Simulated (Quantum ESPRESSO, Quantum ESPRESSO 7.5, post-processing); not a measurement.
# 1T-SnSSe, 1 layer, stepped through the field along the normal

Aim: how the results for 1T-SnSSe, 1 layer change with the field along the normal.

Method: plane-wave DFT, PBE, GBRV ultrasoft pseudopotentials (geometry by pw.x at PBE-D3(BJ), GBRV ultrasoft), in Quantum ESPRESSO 7.5.

Report form: the programs' logs are mostly left out.

## Step 1: The starting structure

The cell holds 3 atoms: 1 Se, 1 Sn and 1 S. Cell: a = 3.785 Å, b = 3.785 Å, c = 19.048 Å, α = 90.0°, β = 90.0°, γ = 120.0°. It derives from SnSSe. Vacuum lies along c.

Set-up: Cell and atoms are relaxed without a field with a D3(BJ) correction and then held. Sawtooth field with dipole correction, 17 Å of vacuum in the starting cell, Fermi-Dirac smearing of 0.002 Ry; bands along a path at each field.

Members -0.05, 0.1, -0.1, 0.2, -0.2, 0.3 and -0.3 took the same steps and show in the table alone.

This sheet is a model structure: its symmetry is held, and its stability is not tested here.

## Step 2: Variable-cell relaxation of the reference

What the set-up leaves free in this member is relaxed.

ref.relax.in

```
&control
  prefix = 'ref.relax'
  outdir = './out'
  pseudo_dir = './pseudo'
  nstep = 80
  forc_conv_thr = 0.0004
  calculation = 'vc-relax'
  etot_conv_thr = 1e-06
/
&system
  ibrav = 0
  nat = 3
  ntyp = 3
  ecutwfc = 50
  ecutrho = 250
  vdw_corr = 'grimme-d3'
  dftd3_version = 4
  occupations = 'smearing'
  smearing = 'fd'
  degauss = 0.004
/
&electrons
  conv_thr = 1e-09
  mixing_beta = 0.4
  electron_maxstep = 120
  mixing_mode = 'plain'
/
&ions
/
&cell
  cell_dofree = '2Dxy'
  press_conv_thr = 0.3
/
ATOMIC_SPECIES
  Se  78.9710  se_pbe_v1.uspp.F.UPF
  Sn  118.7100  sn_pbe_v1.4.uspp.F.UPF
  S   32.0600  s_pbe_v1.4.uspp.F.UPF
CELL_PARAMETERS angstrom
  3.78500000000000 0.00000000000000 0.00000000000000
  -1.89250000000000 3.27790615332410 0.00000000000000
  0.00000000000000 0.00000000000000 19.04787102000359
ATOMIC_POSITIONS crystal
  Se  0.666666666700 0.333333333300 0.446244096838
  Sn  0.000000000000 0.000000000000 0.506799096805
  S   0.333333333300 0.666666666700 0.553755903162
K_POINTS automatic
  12 12 1 0 0 0
```

Launch:

```
$ OMP_NUM_THREADS=1 mpirun -n 4 pw.x -nk 4 -in ref.relax.in > ref.relax.out
```

Wall time 5.5 min (4 MPI ranks of Intel Xeon Platinum 8488C (Sapphire Rapids), shared host); peak memory 0.86 GiB; 22 min of CPU time.

Step by step:

| step | energy less that of the first step (eV) | largest force (eV/Å) | volume (Å³) |
| --- | --- | --- | --- |
| 1 | 0.0000 | 5.1913 | 236.32 |
| 2 | -1.2393 | 3.6654 | 243.91 |
| 3 | -1.9930 | 2.3449 | 250.02 |
| 4 | -2.4304 | 0.6466 | 255.94 |
| 5 | -2.4698 | 0.2339 | 255.80 |
| 6 | -2.5032 | 0.0516 | 253.57 |
| 7 | -2.5503 | 0.2910 | 248.58 |
| 8 | -2.6041 | 0.4244 | 241.20 |
| 9 | -2.6537 | 0.3363 | 230.34 |
| 10 | -2.6639 | 0.1158 | 228.31 |
| 11 | -2.6651 | 0.0197 | 228.85 |
| 12 | -2.6651 | 0.0087 | 228.90 |
| 13 | -2.6529 | 0.0087 | 228.90 |

| cell as run | before | after | change |
| --- | --- | --- | --- |
| a (Å) | 3.785 | 3.725 | -1.6 % |
| b (Å) | 3.785 | 3.725 | -1.6 % |

The atoms that moved most (Å, along periodic axes as changes of fractional coordinates times the final cell, across vacuum about the mean position):

| atom | dx | dy | dz | length |
| --- | --- | --- | --- | --- |
| S3 | 0.000 | 0.000 | 0.542 | 0.542 |
| Se1 | 0.000 | 0.000 | -0.508 | 0.508 |
| Sn2 | 0.000 | 0.000 | -0.034 | 0.034 |

The relaxed structure:

```cif
data_structure
_symmetry_space_group_name_H-M 'P 1'
_symmetry_Int_Tables_number 1
_cell_length_a 3.7251
_cell_length_b 3.7251
_cell_length_c 19.0479
_cell_angle_alpha 90.000
_cell_angle_beta 90.000
_cell_angle_gamma 120.000
_cell_volume 228.90
loop_
_atom_site_label
_atom_site_type_symbol
_atom_site_fract_x
_atom_site_fract_y
_atom_site_fract_z
_atom_site_occupancy
Se1 Se 0.66667 0.33333 0.41958 1
Sn2 Sn 0.00000 0.00000 0.50503 1
S3 S 0.33333 0.66667 0.58219 1
```

 The last row is no step: it is a fresh SCF in the final cell with a new plane-wave basis, +12 meV from the row before, a sign that the cell is biased by the basis (Pulay stress).

Read from the output:

```
free energy  : -3089.4858 eV
Fermi energy : -1.557 eV
```

## Step 3: SCF with pw.x, 0 V/Å

The self-consistent run of this member.

Level of this step: plane-wave DFT, PBE, GBRV ultrasoft pseudopotentials (Quantum ESPRESSO 7.5).

m0.scf.in

```
&control
  prefix = 'm0.scf'
  outdir = './out'
  pseudo_dir = './pseudo'
  calculation = 'scf'
  tprnfor = .true.
  tefield = .true.
  dipfield = .true.
/
&system
  ibrav = 0
  nat = 3
  ntyp = 3
  ecutwfc = 40
  ecutrho = 200
  occupations = 'smearing'
  smearing = 'fd'
  degauss = 0.002
  edir = 3
  emaxpos = 0.97
  eopreg = 0.04
  eamp = 0.0
  nbnd = 19
/
&electrons
  conv_thr = 1e-09
  mixing_beta = 0.4
  electron_maxstep = 120
  mixing_mode = 'plain'
/
ATOMIC_SPECIES
  Se  78.9710  se_pbe_v1.uspp.F.UPF
  Sn  118.7100  sn_pbe_v1.4.uspp.F.UPF
  S   32.0600  s_pbe_v1.4.uspp.F.UPF
CELL_PARAMETERS angstrom
  3.72505982100000 0.00000000000000 0.00000000000000
  -1.86252991000000 3.22599643500000 0.00000000000000
  0.00000000000000 0.00000000000000 19.04787102000000
ATOMIC_POSITIONS crystal
  Se  0.666666666700 0.333333333300 0.419577493900
  Sn  0.000000000000 0.000000000000 0.505032158500
  S   0.333333333300 0.666666666700 0.582189444300
K_POINTS automatic
  6 6 1 0 0 0
```

Launch:

```
$ OMP_NUM_THREADS=1 mpirun -n 4 pw.x -nk 2 -in m0.scf.in > m0.scf.out
```

Wall time 27 s (4 MPI ranks); peak memory 0.54 GiB.

This step gave:

| Item | Value |
| --- | --- |
| free energy | -3088.6594 eV |
| Fermi energy | -1.575 eV |
| dipole along the normal | -0.02213 e·Å |
| valence top, on the run's zero | -2.011 eV |
| conduction bottom, on the run's zero | -1.131 eV |
| gap by band count | 0.8805 eV |

## Step 4: Potential by pp.x, 0 V/Å

plot_num = 11 writes the bare and Hartree potential, from which vacuum levels or, in a crystal, the mean potential are read.

m0.pot.in

```
&inputpp
  prefix = 'm0.scf'
  outdir = './out'
  filplot = 'm0.pot.dat'
  plot_num = 11
/
```

Launch:

```
$ OMP_NUM_THREADS=1 mpirun -n 4 pp.x -in m0.pot.in > m0.pot.out
```

Run time: 2.7 s. Hardware: 4 MPI ranks; peak memory 0.2 GiB; 8.5 s of CPU time.

This step gave:

| Property | Result |
| --- | --- |
| slope of the potential above | 1.71e-5 eV/Å |
| upper vacuum line continued to the top atoms, over the valence top | 6.236 eV |
| slope of the potential below | -2.18e-5 eV/Å |
| lower vacuum line continued to the bottom atoms, over the valence top | 5.902 eV |
| vacuum level at the upper face over the valence top of the mesh | 6.236 eV |
| vacuum level at the lower face over the valence top of the mesh | 5.902 eV |

Electrostatic potential energy of an electron, with the sawtooth; zero at the highest filled level of the SCF mesh. The potential energy, planar mean by z:

z (Å), potential energy, planar mean (eV) and a bar from the least value:
```
        0        6.0 ##############################
        1        5.9 #############################
        2        5.9 #############################
        3        5.9 #############################
        4        5.9 #############################
        5        5.9 #############################
        6        5.8 #############################
        7        3.6 ##########################
        8      -11.3 
        9       -6.0 #########
       10       -9.3 ###
       11       -8.7 ####
       12        4.0 ##########################
       13        6.1 ##############################
       14        6.2 ##############################
       15        6.2 ##############################
       16        6.2 ##############################
       17        6.2 ##############################
       18        6.2 ##############################
```

## Step 5: Band structure, 0 V/Å

Bands along a path place the edges.

m0.bands.in, as its differences from the input of step 3:

```diff
@@ -1,7 +1,6 @@
 &control
-  prefix = 'm0.scf'
+  prefix = 'm0.bands'
   outdir = './out'
   pseudo_dir = './pseudo'
-  calculation = 'scf'
-  tprnfor = .true.
+  calculation = 'bands'
   tefield = .true.
@@ -25,6 +24,6 @@
 &electrons
-  conv_thr = 1e-09
+  conv_thr = 1e-07
   mixing_beta = 0.4
   electron_maxstep = 120
-  mixing_mode = 'plain'
+  mixing_mode = 'local-TF'
 /
@@ -42,3 +41,7 @@
   S   0.333333333300 0.666666666700 0.582189444300
-K_POINTS automatic
-  6 6 1 0 0 0
+K_POINTS crystal_b
+4
+  0.0000000000 0.0000000000 0.0000000000 10
+  0.5000000000 0.0000000000 0.0000000000 10
+  0.3333333333 0.3333333333 0.0000000000 10
+  0.0000000000 0.0000000000 0.0000000000 1
```

Launch:

```
$ cp -r out/m0.scf.save out/m0.bands.save
$ cp out/m0.scf.xml out/m0.bands.xml
$ OMP_NUM_THREADS=1 mpirun -n 4 pw.x -nk 4 -in m0.bands.in > m0.bands.out
```

Elapsed: 25 s, on 4 MPI ranks; peak memory 0.37 GiB; 98 s of CPU time.

This step gave:

- gap by band count: 0.8804 eV

Band numbers count within the set of bands kept for display. The electronic bands at the labelled points (eV, zero at the highest filled level of the SCF mesh; v1 is the highest filled band, c1 the lowest empty one):

| point | v4 | v3 | v2 | v1 | c1 | c2 | c3 | c4 |
| --- | --- | --- | --- | --- | --- | --- | --- | --- |
| Γ | -0.96 | -0.96 | 0.00 | 0.00 | 1.74 | 3.34 | 4.83 | 4.83 |
| halfway | -2.06 | -1.86 | -1.05 | -0.23 | 1.96 | 4.24 | 5.58 | 5.74 |
| M | -2.50 | -2.49 | -0.92 | -0.49 | 0.88 | 4.18 | 5.48 | 5.71 |
| halfway | -3.34 | -2.72 | -1.08 | -0.88 | 1.64 | 5.16 | 5.41 | 5.85 |
| K | -3.77 | -3.50 | -1.13 | -0.98 | 1.92 | 5.30 | 5.41 | 6.73 |
| halfway | -3.02 | -1.68 | -1.13 | -0.65 | 2.28 | 4.90 | 5.14 | 5.78 |
| Γ | -0.96 | -0.96 | 0.00 | 0.00 | 1.74 | 3.34 | 4.83 | 4.83 |

Along this path the valence top lies at Γ and the conduction bottom at M.

## Step 6: SCF with pw.x, 0.05 V/Å

m1.scf.in, as its differences from the input of step 3:

```diff
@@ -1,3 +1,3 @@
 &control
-  prefix = 'm0.scf'
+  prefix = 'm1.scf'
   outdir = './out'
@@ -21,3 +21,3 @@
   eopreg = 0.04
-  eamp = 0.0
+  eamp = 0.00097235
   nbnd = 19
@@ -29,2 +29,3 @@
   mixing_mode = 'plain'
+  startingpot = 'file'
 /
```

Launch:

```
$ cp -r out/m0.scf.save out/m1.scf.save
$ OMP_NUM_THREADS=1 mpirun -n 4 pw.x -nk 2 -in m1.scf.in > m1.scf.out
```

Elapsed: 19 s, on 4 MPI ranks; peak memory 0.35 GiB.

Read from the output:

```
free energy                          : -3088.6587 eV
Fermi energy                         : -1.572 eV
dipole along the normal              : -0.005351 e·Å
valence top, on the run's zero       : -2.010 eV
conduction bottom, on the run's zero : -1.126 eV
gap by band count                    : 0.8840 eV
```

## Step 7: SCF with pw.x, 0.4 V/Å

m9.scf.in, as its differences from the input of step 6:

```diff
@@ -1,3 +1,3 @@
 &control
-  prefix = 'm1.scf'
+  prefix = 'm9.scf'
   outdir = './out'
@@ -21,3 +21,3 @@
   eopreg = 0.04
-  eamp = 0.00097235
+  eamp = 0.00777876
   nbnd = 19
```

Launch:

```
$ cp -r out/m0.scf.save out/m9.scf.save
$ OMP_NUM_THREADS=1 mpirun -n 4 pw.x -nk 2 -in m9.scf.in > m9.scf.out
```

Run time: 20 s. Hardware: 4 MPI ranks; peak memory 0.48 GiB; 79 s of CPU time.

This step gave:

| Property | Result |
| --- | --- |
| free energy | -3088.6774 eV |
| Fermi energy | -1.557 eV |
| dipole along the normal | 0.1125 e·Å |
| valence top, on the run's zero | -2.007 eV |
| conduction bottom, on the run's zero | -1.099 eV |
| gap by band count | 0.9086 eV |

## Step 8: Ground state, -0.4 V/Å

m10.scf.in, as its differences from the input of step 7:

```diff
@@ -1,3 +1,3 @@
 &control
-  prefix = 'm9.scf'
+  prefix = 'm10.scf'
   outdir = './out'
@@ -21,3 +21,3 @@
   eopreg = 0.04
-  eamp = 0.00777876
+  eamp = -0.00777876
   nbnd = 19
```

Launch:

```
$ cp -r out/m0.scf.save out/m10.scf.save
$ OMP_NUM_THREADS=1 mpirun -n 4 pw.x -nk 2 -in m10.scf.in > m10.scf.out
```

Wall time 18 s (4 MPI ranks); peak memory 0.42 GiB; 72 s of CPU time.

Read from the output:

- free energy: -3088.6951 eV
- Fermi energy: -1.607 eV
- dipole along the normal: -0.1567 e·Å
- valence top, on the run's zero: -2.028 eV
- conduction bottom, on the run's zero: -1.177 eV
- gap by band count: 0.8513 eV

## Step 9: The series side by side

The series in one table, energies over the lowest:

| the field along the normal | dipole (e Å) | gap along the path (eV) | upper vacuum line at the top atoms, over the zero (eV) | lower vacuum line at the bottom atoms, over the zero (eV) | energy (eV) |
| --- | --- | --- | --- | --- | --- |
| -0.4 V/Å | -0.1567 | 0.8513 | 6.58 | 5.46 | 0.0000 |
| -0.3 V/Å | -0.1231 | 0.8588 | 6.492 | 5.569 | 0.0140 |
| -0.2 V/Å | -0.08938 | 0.8659 | 6.405 | 5.679 | 0.0246 |
| -0.1 V/Å | -0.05575 | 0.8731 | 6.32 | 5.79 | 0.0319 |
| -0.05 V/Å | -0.03893 | 0.8768 | 6.278 | 5.846 | 0.0342 |
| 0 V/Å | -0.02213 | 0.8804 | 6.236 | 5.902 | 0.0358 |
| 0.05 V/Å | -0.005351 | 0.8842 | 6.194 | 5.959 | 0.0364 |
| 0.1 V/Å | 0.01145 | 0.8878 | 6.153 | 6.016 | 0.0363 |
| 0.2 V/Å | 0.04516 | 0.8947 | 6.071 | 6.131 | 0.0335 |
| 0.3 V/Å | 0.07888 | 0.9015 | 5.989 | 6.248 | 0.0273 |
| 0.4 V/Å | 0.1125 | 0.9087 | 5.91 | 6.365 | 0.0177 |

## Step 10: By hand

4πα/A = 180.95 × 0.3360 e Å²/V / 12.017 Å² = 5.06 Å.

In linear response the energy changes by −(p₀ + p)E/2: at 0.2 V/Å, −(-0.0221 + 0.0452) × 0.2/2 = -0.0023 eV; the runs give -0.0023 eV.

## Step 11: Results

```yaml
4pi_alpha_a_from_the_weak_fields: 5.06 Å
gap_along_the_path_at_minus_0p4_v_a_and_at_0p4_v_a: 0.85, 0.91 eV
upper_vacuum_line_at_the_top_atoms_over_the_zero_at_minus_0p4_v_a_and_at_0p4_v_a: 6.58, 5.91 eV
lower_vacuum_line_at_the_bottom_atoms_over_the_zero_at_minus_0p4_v_a_and_at_0p4_v_a: 5.46, 6.37 eV
```

The series holds 11 members; 4πα/A from the weak fields: 5.06 Å (PBE, GBRV ultrasoft). The strongest fields leave the weak-field line by 0.2 % of the induced dipole. From -0.4 V/Å to 0.4 V/Å the gap along the path rises from 0.85 to 0.91 eV. From -0.4 V/Å to 0.4 V/Å the upper vacuum line at the top atoms, over the zero falls from 6.58 to 5.91 eV. From -0.4 V/Å to 0.4 V/Å the lower vacuum line at the bottom atoms, over the zero rises from 5.46 to 6.37 eV. Ions are held; semilocal gaps are too small; in strong fields empty levels can belong to the vacuum.

[Logs are printed without paths, hosts, clocks, repeated set-up lines and the standing remarks that a program may print on its own settings, such as how far it seeks lower states.]

[Hosts, paths, dates, database ids (printed as entryN), source tags and the programs' standing remarks are cut or masked in the printed files.]

[Maps of the electrostatic potential energy from the unnamed code leave out the sawtooth potential of an applied field or a dipole correction, so their vacuum need not be flat; planar profiles and work functions include it.]
